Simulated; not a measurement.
### Current across vacuum gaps: Al(100) / 3.5 Å vacuum / Al(100) and others

The cell holds 24 atoms: 24 Al. Its edges and angles: a = 2.862 Å, b = 2.862 Å, c = 62.028 Å, α = 90.0°, β = 90.0°, γ = 90.0°. It derives from Al. Regions: left lead, 12 atoms (12 Al); right lead, 12 atoms (12 Al). Vacuum lies along c.

| Item | Value |
| --- | --- |
| method | plane-wave DFT, LDA, PAW files; density and current solved under bias between two reservoirs (Landauer), atoms on ideal sites |
| program | unnamed code |
| settings of one run | cutoff 420 eV, 7×7×1 k-mesh, Fermi-Dirac occupations, smearing width 0.1 eV, left face Al(100), right face Al(100), gap 3.5 A, plane to plane |
| cost | 4 runs, 16 min in all on 8 threads of Arm Neoverse N1, shared host (the runs of this entry) |
| notes | The program’s warnings: xc potential rough in thin density. |
| I/V at 0.25 V, gap 3.5 Å | 0.4407 G0 per cell |
| I/V at 0.25 V, gap 4.5 Å | 0.1033 G0 per cell |
| I/V at 0.25 V, gap 5.5 Å | 0.01938 G0 per cell |
| I/V at 0.25 V, gap 6.5 Å | 0.002778 G0 per cell |
| decay constant β over all gaps | 1.69 Å⁻¹ |
| decay constant β between the two widest gaps | 1.94 Å⁻¹ |
| apparent barrier ħ²β²/8m from the widest gaps | 3.59 eV |

Between the two widest gaps the current (at 0.25 V) falls by a factor of 7.0 per ångström (β = 1.9 Å⁻¹), an apparent barrier of 3.6 eV. The gaps are counted from plane to plane of nuclei.

[Hosts, paths, dates, database ids (printed as entryN), source tags and the programs' standing remarks are cut or masked in the printed files.]
